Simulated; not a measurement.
**The puckered PAs monolayer under a gate**

Aim: charge, voltage and capacitance of the puckered PAs monolayer in a field-effect set-up.

Calculated with an electronic-structure code; plane-wave DFT, PBE-D3(BJ), built-in PAW.

## 1. Starting point

The cell holds 4 atoms: 2 P and 2 As. Cell: a = 4.690 Å, b = 3.500 Å, c = 35.760 Å, α = 90.0°, β = 90.0°, γ = 90.0°. Vacuum lies along c.

## 2. Relaxation

The starting cell is a guess, so the in-plane lattice and the atoms are relaxed first, with the slab cut off from its images along the normal.

Contents of input.yaml:

```yaml
crystal:
  lattice:
    - [4.69, 0.0, 0.0]
    - [0.0, 3.5, 0.0]
    - [0.0, 0.0, 35.7600000002]
  atoms:
    - { symbol: P, position: [0.09, 0.0, 0.4670022371] }
    - { symbol: As, position: [0.41, 0.5, 0.4697986577] }
    - { symbol: As, position: [0.91, 0.0, 0.5302013423] }
    - { symbol: P, position: [0.59, 0.5, 0.5329977629] }
  periodic: [true, true, false]
kpoints:
  mp_grid: { grid: [8, 10, 1] }
hamiltonian:
  xc: pbe
  dispersion: d3bj
scf:
  occupations: { method: fermi_dirac, width: 0.05 }
  convergence: { dr2_threshold: 1.0e-09 }
relax:
  f_tol: 0.004
  max_steps: 90
  cell: {}
output:
  write_potential: true
  write_density: true
  volumetric_format: npy
```

The run is started by

```console
dft run input.yaml --threads 4 --pin off --max-ram 8192MiB --backend cpu --events-out ev --progress --plain --runs-dir out
```

Numbers of over 12 decimals in the logs are rounded to 6 here.

Log:

```text
Warning: relax.cell: scf.convergence.dr2_threshold = 1e-9 eV is looser than the 2.61832196871e-10 eV advised for a relaxation that steers and ends on the stress (1e-10 eV for each atom of the cell: 4, times the square of relax.cell.stress_2d_tol = 0.05 N/m over 12.4 Å (the atoms' height at the walk's start and 5 Å past either face), 4.045e-2 GPa, over a crystal's default 0.05). What an SCF threshold leaves in a stress goes as its square root, and in the free energy as the threshold itself, and one threshold admits the most on a small cell: [figures from the program's tests cut] Set scf.convergence.dr2_threshold to 2.61832196871e-10 eV or tighter. [rest of the remark cut]
Engine: dft, aarch64-unknown-linux-gnu
Pseudopotentials: kind: paw
Pseudopotential: P, paw, valence charge 5, recommended cutoff 420 eV (normal), P.paw
Pseudopotential: As, paw, valence charge 15, recommended cutoff 420 eV (normal), As.paw
Functional definition: PBE
  parameter kappa = 0.804
  parameter beta = 0.066725
  exchange = pbe_x(kappa = kappa, mu = beta*pi^2/3)
  correlation = pbe_c(beta = beta)
Crystal: 4 atoms, lattice volume = 587.000 Å³
Basis set: ecut = 420 eV, 11447 PW (Γ), exchange–correlation on 64×48×480 points (8 copies of the dense FFT grid, shifted against one another)
Bands: 24, of which v1, the nominal top of the filled ones, is band 20 counted from 1 (19 counted from 0)
Symmetry: 4 space group operations
Space group: Pmn21 (ITA 31), of the structure as read, at distance tolerance 8.4e-5 Å
k-points: 30 of 80 (time reversal used)
Non-local potential: P, projectors of the file, l = 0: 2, l = 1: 2, l = 2: 2
Non-local potential: As, projectors of the file, l = 0: 2, l = 1: 2, l = 2: 3, l = 3: 1
PAW form: soft (Blöchl's): semilocal exchange-correlation on the pseudo side does not see the compensation charge
PAW one-centre angular grid: P, 110 points (default); XC on 64 Gauss nodes
PAW one-centre angular grid: As, 590 points (default); XC on 64 Gauss nodes
Initial density: superposition of atomic densities (neutral atoms: chi_scale 0, normalization atom), corrected by the library's trained network
Initial wavefunctions: pseudopotential atomic-orbital guess
Functional: x = pbe(κ = 0.804, μ = 0.219515), c = pbe(β = 0.066725)
SCF iter   1: F=—  HF=-11224.177964 eV  |F-HF|=—  |Δ(HF+E_count)|=         —  Δρ=1.15e-3  dr2=1.70e-2  ethr=1.77e-3  ⟨swp⟩=11.1  Hψ=4571  notcnv=0
preconditioner: auto → Resta (q_TF=auto, 1.744 Å⁻¹)  ε∞=1.6  [insulator: Δε(μ)=0.731 eV  Ē_g=8.549 eV  σ=0.050 eV  W_gap=1.00  n_scr=44 (ndim 8)  ℏωp=6.9 eV  f_vac=0.814  D(μ)=0.00/eV (n_scr^D=0)  ε∞_Penn≈1.6  vacuum switching on, ρ_ref=5.3e-3 e/Å³]
SCF iter   2: F=—  HF=-11224.176178 eV  |F-HF|=—  |Δ(HF+E_count)|=   1.79e-3  Δρ=4.68e-4  dr2=1.60e-3  ethr=4.25e-5  ⟨swp⟩=3.6  Hψ=1868  notcnv=0
SCF iter   3: F=—  HF=-11224.176204 eV  |F-HF|=—  |Δ(HF+E_count)|=   2.54e-5  Δρ=2.22e-4  dr2=1.84e-4  ethr=4.00e-6  ⟨swp⟩=3.0  Hψ=1283  notcnv=0
SCF iter   4: F=—  HF=-11224.176388 eV  |F-HF|=—  |Δ(HF+E_count)|=   1.85e-4  Δρ=7.69e-5  dr2=3.02e-5  ethr=4.59e-7  ⟨swp⟩=3.5  Hψ=1607  notcnv=0
SCF iter   5: F=—  HF=-11224.176417 eV  |F-HF|=—  |Δ(HF+E_count)|=   2.87e-5  Δρ=2.22e-5  dr2=2.80e-6  ethr=7.55e-8  ⟨swp⟩=3.2  Hψ=1598  notcnv=0
SCF iter   6: F=—  HF=-11224.176446 eV  |F-HF|=—  |Δ(HF+E_count)|=   2.94e-5  Δρ=4.68e-6  dr2=1.46e-7  ethr=7.01e-9  ⟨swp⟩=2.7  Hψ=1124  notcnv=0
SCF iter   7: F=—  HF=-11224.176446 eV  |F-HF|=—  |Δ(HF+E_count)|=   7.78e-8  Δρ=1.48e-6  dr2=1.09e-8  ethr=3.64e-10  ⟨swp⟩=3.2  Hψ=1261  notcnv=0
SCF iter   8: F=-11224.176447 eV  HF=-11224.176447 eV  |F-HF|=2.87e-9  |Δ(HF+E_count)|=   2.59e-8  Δρ=3.50e-7  dr2=5.88e-10  ethr=2.50e-12  ⟨swp⟩=9.6  Hψ=5977  notcnv=0
SCF 1 converged in 8 iterations: F = -11224.176447 eV  dr2 = 5.88e-10
  Residual-converged pass: ⟨swp⟩=1.1  Hψ=845  notcnv=0  max |occ|·‖R‖ = 6.9e-9 eV (tolerance 1.0e-8 eV)  dr2=5.88e-10  dr2_onsite=9.81e-11  max |Δocc| = 4.7e-14
  greatest PAW one-centre occupation: 0.999 electrons in one spin orbital (limit 2), on the As atom at site 1 (counted from 0), in its partial waves of l = 2
relax step   1: F+E_penalty+E_count = -11224.17644651 eV  Δ(F+E_penalty+E_count) = +0.000e0 eV  max|allowed force component| = 1.037e0 eV/Å  Δτ_max = 0.0000 Å  P = +0.952 N/m  Ω = 587.000 Å³  fix = [c, alpha, beta]  reactions: c +0.000 N/m  (8 SCF iters, accepted)
Crystal: 4 atoms, lattice volume = 566.864 Å³
Basis set: ecut = 420 eV, 11127 PW (Γ), exchange–correlation on 64×48×480 points (8 copies of the dense FFT grid, shifted against one another)
Initial density: handed on by an earlier stage of this run
Initial wavefunctions: those handed on with the density
iter 1 solved again at ethr=5.95e-5 eV; its pass at ethr=3.10e-3 eV (dr2=2.38e-2 eV) is discarded
SCF iter   1: F=—  HF=-11224.293747 eV  |F-HF|=—  |Δ(HF+E_count)|=         —  Δρ=2.42e-3  dr2=2.45e-2  ethr=5.95e-5  ⟨swp⟩=2.6  Hψ=5557  notcnv=0
preconditioner: auto → Resta (q_TF=auto, 1.754 Å⁻¹)  ε∞=1.7  [insulator: Δε(μ)=0.714 eV  Ē_g=8.494 eV  σ=0.050 eV  W_gap=1.00  n_scr=44 (ndim 8)  ℏωp=7.0 eV  f_vac=0.810  D(μ)=0.00/eV (n_scr^D=0)  ε∞_Penn≈1.7  vacuum switching on, ρ_ref=5.2e-3 e/Å³]
SCF iter   2: F=—  HF=-11224.289422 eV  |F-HF|=—  |Δ(HF+E_count)|=   4.32e-3  Δρ=1.22e-3  dr2=4.48e-3  ethr=5.95e-5  ⟨swp⟩=2.1  Hψ=1047  notcnv=0
SCF iter   3: F=—  HF=-11224.289785 eV  |F-HF|=—  |Δ(HF+E_count)|=   3.63e-4  Δρ=3.54e-4  dr2=7.46e-4  ethr=1.12e-5  ⟨swp⟩=3.0  Hψ=1354  notcnv=0
SCF iter   4: F=—  HF=-11224.289688 eV  |F-HF|=—  |Δ(HF+E_count)|=   9.73e-5  Δρ=1.04e-4  dr2=5.67e-5  ethr=1.86e-6  ⟨swp⟩=2.9  Hψ=1081  notcnv=0
SCF iter   5: F=—  HF=-11224.289677 eV  |F-HF|=—  |Δ(HF+E_count)|=   1.07e-5  Δρ=2.77e-5  dr2=8.92e-6  ethr=1.42e-7  ⟨swp⟩=3.0  Hψ=1480  notcnv=0
SCF iter   6: F=—  HF=-11224.289673 eV  |F-HF|=—  |Δ(HF+E_count)|=   3.42e-6  Δρ=7.46e-6  dr2=4.60e-7  ethr=2.23e-8  ⟨swp⟩=2.8  Hψ=1438  notcnv=0
SCF iter   7: F=—  HF=-11224.289704 eV  |F-HF|=—  |Δ(HF+E_count)|=   3.05e-5  Δρ=2.68e-6  dr2=5.56e-8  ethr=1.15e-9  ⟨swp⟩=3.3  Hψ=1584  notcnv=0
SCF iter   8: F=—  HF=-11224.289704 eV  |F-HF|=—  |Δ(HF+E_count)|=   1.88e-9  Δρ=8.07e-7  dr2=3.50e-9  ethr=1.39e-10  ⟨swp⟩=2.5  Hψ=1381  notcnv=0
SCF iter   9: F=-11224.289704 eV  HF=-11224.289704 eV  |F-HF|=7.11e-10  |Δ(HF+E_count)|=   1.52e-9  Δρ=1.78e-7  dr2=1.58e-10  ethr=2.50e-12  ⟨swp⟩=11.7  Hψ=5558  notcnv=0
SCF 2 converged in 9 iterations: F = -11224.289704 eV  dr2 = 1.58e-10
  greatest PAW one-centre occupation: 0.999 electrons in one spin orbital (limit 2), on the As atom at site 2 (counted from 0), in its partial waves of l = 2
[...]
relax step   5: F+E_penalty+E_count = -11224.32830668 eV  Δ(F+E_penalty+E_count) = -6.097e-3 eV  max|allowed force component| = 4.397e-2 eV/Å  Δτ_max = 0.0306 Å  P = -0.308 N/m  Ω = 567.940 Å³  energy of the carried Pulay correction = +3.619e-4 eV  fix = [c, alpha, beta]  reactions: c -0.000 N/m  (8 SCF iters, accepted)
relax step   6: F+E_penalty+E_count = -11224.33206645 eV  Δ(F+E_penalty+E_count) = -3.760e-3 eV  max|allowed force component| = 7.164e-2 eV/Å  Δτ_max = 0.0181 Å  P = +0.019 N/m  Ω = 558.797 Å³  energy of the carried Pulay correction = +5.399e-4 eV  fix = [c, alpha, beta]  reactions: c -0.000 N/m  (8 SCF iters, accepted)
relax step   7: F+E_penalty+E_count = -11224.33392162 eV  Δ(F+E_penalty+E_count) = -1.855e-3 eV  max|allowed force component| = 9.174e-3 eV/Å  Δτ_max = 0.0253 Å  P = -0.009 N/m  Ω = 554.948 Å³  energy of the carried Pulay correction = +6.156e-4 eV  fix = [c, alpha, beta]  reactions: c -0.000 N/m  (8 SCF iters, accepted)
relax step   8: F+E_penalty+E_count = -11224.33418415 eV  Δ(F+E_penalty+E_count) = -2.625e-4 eV  max|allowed force component| = 8.643e-3 eV/Å  Δτ_max = 0.0152 Å  P = +0.011 N/m  Ω = 552.761 Å³  energy of the carried Pulay correction = +6.589e-4 eV  fix = [c, alpha, beta]  reactions: c +0.000 N/m  (7 SCF iters, accepted)
relax step   9: F+E_penalty+E_count = -11224.33424031 eV  Δ(F+E_penalty+E_count) = -5.616e-5 eV  max|allowed force component| = 8.109e-3 eV/Å  Δτ_max = 0.0035 Å  P = -0.018 N/m  Ω = 552.007 Å³  energy of the carried Pulay correction = +6.738e-4 eV  fix = [c, alpha, beta]  reactions: c -0.000 N/m  (6 SCF iters, accepted)
relax step  10: F+E_penalty+E_count = -11224.33424097 eV  Δ(F+E_penalty+E_count) = -6.609e-7 eV  max|allowed force component| = 4.136e-3 eV/Å  Δτ_max = 0.0021 Å  P = +0.006 N/m  Ω = 552.330 Å³  energy of the carried Pulay correction = +6.674e-4 eV  fix = [c, alpha, beta]  reactions: c +0.000 N/m  (6 SCF iters, accepted)
relax step  11: F+E_penalty+E_count = -11224.33424576 eV  Δ(F+E_penalty+E_count) = -4.789e-6 eV  max|allowed force component| = 1.409e-4 eV/Å  Δτ_max = 0.0008 Å  P = -0.001 N/m  Ω = 552.299 Å³  energy of the carried Pulay correction = +6.680e-4 eV  fix = [c, alpha, beta]  reactions: c -0.000 N/m  (5 SCF iters, accepted)
Basis set: ecut = 420 eV, 10775 PW (Γ), exchange–correlation on 60×48×480 points (8 copies of the dense FFT grid, shifted against one another)
Initial wavefunctions: pseudopotential atomic-orbital guess (no wavefunctions were taken with the density)
iter 1 solved again at ethr=1.41e-6 eV; its pass at ethr=3.10e-3 eV (dr2=5.65e-4 eV) is discarded
SCF iter   1: F=—  HF=-11224.333775 eV  |F-HF|=—  |Δ(HF+E_count)|=         —  Δρ=1.50e-5  dr2=3.00e-7  ethr=1.41e-6  ⟨swp⟩=4.9  Hψ=7002  notcnv=0
eigensolver tolerance schedule: the retry pair's looser diagonalisation over-reported the residual by 1881.57 of it (diagonalisation noise at 6.00 of the residual, at the tolerance the schedule requests for it); recorded, not acted on — ethr = c·dr2/N_el stays at c = 1.0e-1
preconditioner: auto → Resta (q_TF=auto, 1.761 Å⁻¹)  ε∞=1.7  [insulator: Δε(μ)=0.585 eV  Ē_g=8.516 eV  σ=0.050 eV  W_gap=0.99  n_scr=42 (ndim 8)  ℏωp=7.1 eV  f_vac=0.812  D(μ)=0.00/eV (n_scr^D=0)  ε∞_Penn≈1.7  vacuum switching on, ρ_ref=5.3e-3 e/Å³]
SCF iter   2: F=—  HF=-11224.333801 eV  |F-HF|=—  |Δ(HF+E_count)|=   2.58e-5  Δρ=7.44e-6  dr2=9.02e-8  ethr=7.50e-10  ⟨swp⟩=4.6  Hψ=2270  notcnv=0
SCF iter   3: F=—  HF=-11224.333805 eV  |F-HF|=—  |Δ(HF+E_count)|=   4.40e-6  Δρ=2.70e-6  dr2=6.52e-8  ethr=2.26e-10  ⟨swp⟩=2.6  Hψ=1382  notcnv=0
SCF iter   4: F=—  HF=-11224.333805 eV  |F-HF|=—  |Δ(HF+E_count)|=   1.94e-7  Δρ=1.17e-6  dr2=2.39e-9  ethr=1.63e-10  ⟨swp⟩=3.0  Hψ=1115  notcnv=0
SCF iter   5: F=—  HF=-11224.333805 eV  |F-HF|=—  |Δ(HF+E_count)|=   2.18e-7  Δρ=2.49e-7  dr2=5.95e-10  ethr=2.50e-12  ⟨swp⟩=15.4  Hψ=6384  notcnv=0
SCF iter   6: F=-11224.333805 eV  HF=-11224.333805 eV  |F-HF|=1.69e-9  |Δ(HF+E_count)|=   3.38e-9  Δρ=5.38e-8  dr2=1.59e-11  ethr=1.49e-12  ⟨swp⟩=9.0  Hψ=4519  notcnv=0
SCF 12 converged in 6 iterations: F = -11224.333805 eV  dr2 = 1.59e-11
relax step  12: F+E_penalty+E_count = -11224.33380542 eV  Δ(F+E_penalty+E_count) = +4.403e-4 eV  max|allowed force component| = 1.910e-4 eV/Å  Δτ_max = 0.0000 Å  P = -0.004 N/m  Ω = 552.299 Å³  fix = [c, alpha, beta]  reactions: c -0.000 N/m  stress off target by 5.73e-3 N/m on what of the cell is left free  SCF on the basis re-selected at this cell (its energy is not comparable with the rows above)  (6 SCF iters)
basis re-selected at this cell: Δ(F+E_penalty+E_count) = +4.403e-4 eV, ΔP = -0.003 N/m vs the last step (what re-selecting the basis moved, of the pressure what is left beyond the Pulay correction that the steps carried, after the strain that the cell walked since its last selection, with what the two solves' SCF thresholds leave and, on support functions, any second-order correction that the steps lacked; it is no measure of the basis error at this ecutwfc). The dense FFT grid was sized anew with the basis: this SCF ran on 30×24×240 points, the steps before it on 32×24×240, so part of this shift can come from that change (see relax.cell in the input reference). [rest of the remark cut]
SCF converged after 6 iterations
Free energy (F): -11224.333805 eV
Harris-Foulkes:  -11224.333805 eV  (|F-HF|=1.69e-9)
Internal energy: -11224.333720 eV  (E = F + TS)
E sigma→0 (E₀):  -11224.333763 eV
Entropy (-TS):   -0.000085 eV (-0.021 meV/atom)
Fermi energy:    -4.135370 eV
--- Per-component energies (eV) ---
  E_band       = -1018.829210
  E_kinetic    = 343.347296
  E_local      = -73977.292042  (includes V_loc(G=0)·N_el)
  E_nonlocal   = -1272.811273
  E_hartree    = 36857.900720
  E_xc         = -279.948304
  E_vxc        = -277.885742  (∫ρ·V_xc dr)
  E_paw        = -4808.409508  (= ΣΔE_a)
  E_vpaw       = 450.011099  (= ΣTr[D̂ρ^β])
  E_aug_tail   = 0.000023  (compensation charges beyond the density's cutoff)
  E_ewald      = 31913.901562
  E_disp       = -1.022195  (pairwise vdW)
  E_smearing   = -0.000085  (= −TS)
  E_closure    = 0.000000  (closes the sum)
  Σ components = -11224.333805   (vs F -11224.333805, Δ=0.00e0)
--- Forces (eV/Å), atoms counted from 1 ---
  atom   1  P     -0.00001670    -0.00000000    -0.00019103
  atom   2  As     0.00001670     0.00000000    -0.00000556
  atom   3  As     0.00001670     0.00000000     0.00000556
  atom   4  P     -0.00001670    -0.00000000     0.00019103
  max |Σ_I F_I| component: 7.17e-9 eV/Å
--- 2D stress c σ (N/m, compression-positive) ---
       -0.005732      -0.000000       0.000000
       -0.000000      -0.002843       0.000000
        0.000000       0.000000      -0.000000
  P = ½ c Tr σ = -0.0043 N/m
--- Band table (eV; the first three rows and the last of 30) ---
  k-point 0: bands = [... 16 lower, -7.8491, -6.4137, -6.0996, -4.7209, -3.8521, -2.8360, -1.9582, -1.1452]
  k-point 1: bands = [... 16 lower, -8.2248, -6.5046, -6.3155, -4.7877, -3.7673, -2.0721, -1.7804, -1.3310]
  k-point 2: bands = [... 16 lower, -8.4622, -6.9097, -6.1763, -5.0452, -3.4970, -2.8043, -1.2520, -0.7121]
  k-point 29: bands = [... 16 lower, -9.0410, -9.0410, -6.1624, -6.1624, -2.0532, -2.0532, 0.1249, 0.1249]
  the weakly bound empty levels are not read free of the cell's end (no_gap_told)
--- Relaxed structure (11 steps of the walk, 11 accepted, 1 SCFs on fresh bases) ---
  F+E_penalty+E_count = -11224.33380542 eV   max|allowed force component| = 1.910e-4 eV/Å   (the final SCF, on the basis selected at the relaxed cell)
  cell:  # Å, volume = 552.2989 Å³
    - [4.386975, 0, 0]
    - [0, 3.520558, 0]
    - [0, 0, 35.7600000002]
  atoms:
    - { symbol: P, position: [0.069186, 0, 0.470707] }
    - { symbol: As, position: [0.430814, 0.500000, 0.465483] }
    - { symbol: As, position: [0.930814, 0, 0.534517] }
    - { symbol: P, position: [0.569186, 0.500000, 0.529293] }
```

Elapsed: 1.8 min, on 4 threads of Arm Neoverse V1, shared host; peak memory 0.92 GiB.

The steps of the relaxation:

```
step  energy less that of the first step (eV)  largest force component (eV/Å)  volume (Å³)
   1                                   0.0000                          1.0367       587.00
   2                                  -0.1133                          0.2358       566.86
   3                                  -0.1327                          0.1227       570.87
   4                                  -0.1458                          0.0876       571.51
   5                                  -0.1519                          0.0440       567.94
   6                                  -0.1556                          0.0716       558.80
   7                                  -0.1575                          0.0092       554.95
   8                                  -0.1577                          0.0086       552.76
   9                                  -0.1578                          0.0081       552.01
  10                                  -0.1578                          0.0041       552.33
  11                                  -0.1578                          0.0001       552.30
 12*                                  -0.1574                          0.0002       552.30
```

Relaxation steps marked * repeat the geometry before them on a plane-wave basis chosen anew for their cell, so energy and pressure can jump there.

Forces are held to the 4 operations that the run works with; a distortion that breaks them can't arise in this run.

```
cell as run  before  after  change
      a (Å)   4.690  4.387  -6.5 %
      b (Å)   3.500  3.521  +0.6 %
```

The atoms that moved most (Å, along periodic axes as changes of fractional coordinates times the final cell, across vacuum about the mean position):

```
atom      dx     dy      dz  length
 As3   0.091  0.000   0.154   0.179
 As2   0.091  0.000  -0.154   0.179
  P4  -0.091  0.000  -0.132   0.161
  P1  -0.091  0.000   0.132   0.161
```

The relaxed structure:

```xyz
4
Lattice="4.3870 0.0000 0.0000 0.0000 3.5206 0.0000 0.0000 0.0000 35.7600" Properties=species:S:1:pos:R:3
P     0.3035    0.0000   16.8325
As    1.8900    1.7603   16.6457
As    4.0835    0.0000   19.1143
P     2.4970    1.7603   18.9275
```

The lattice constant a goes from 4.690 to 4.387 Å.

(Continued in part 2 of 4.)

[Logs are printed without paths, hosts, clocks, repeated set-up lines and the standing remarks that a program may print on its own settings, such as how far it seeks lower states.]

[Hosts, paths, dates, database ids (printed as entryN), source tags and the programs' standing remarks are cut or masked in the printed files.]

[Maps of the electrostatic potential energy from the program leave out the sawtooth potential of an applied field or a dipole correction, so their vacuum need not be flat; planar profiles and work functions include it.]
